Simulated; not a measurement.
Computed results, one entry a study.

```json
{"subject": "A hypothetical structure for K2MoCl4", "lattice_ang": [[7.5374, -0.0, 0.0], [-0.0, 7.5374, 0.0], [0.0, 0.0, 3.4877]], "atoms": [["Mo", 0.0, 0.0, 0.0], ["K", 0.5, 0.0, 0.5], ["K", 0.0, 0.5, 0.5], ["Cl", 0.2266, 0.7734, 0.0], ["Cl", 0.7734, 0.7734, 0.0], ["Cl", 0.7734, 0.2266, 0.0], ["Cl", 0.2266, 0.2266, 0.0]], "method": "DFT, PBE, plane-wave PAW, files of the set soft_1, scalar-relativistic, no spin, cell and ions relaxed at zero pressure; PAW set soft_1", "program": "unnamed code", "settings": "cutoff 420 eV, 4×4×6 k-mesh, Fermi-Dirac occupations, smearing width 0.05 eV, PAW set soft 1", "cost": "1 run, 13 s in all on 4 threads of INTEL XEON PLATINUM 8581C at 2.10GHz (Emerald Rapids), shared host (the runs of this entry)", "notes": "This run has no spin polarisation, although Mo can carry a moment. The runs have no spin, and magnetism wasn’t tested.", "results": {"space_group_relaxed": "P4/mmm", "conventional_cell": "a = 7.537, b = 7.537, c = 3.488 Å; α = 90.0°, β = 90.0°, γ = 90.0°", "volume_per_atom": "28.31 Å³ (guess 29.87)"}}
```

[Logs are printed without paths, hosts, clocks, repeated set-up lines and the standing remarks that a program may print on its own settings, such as how far it seeks lower states.]

[Hosts, paths, dates, database ids (printed as entryN), source tags and the programs' standing remarks are cut or masked in the printed files.]
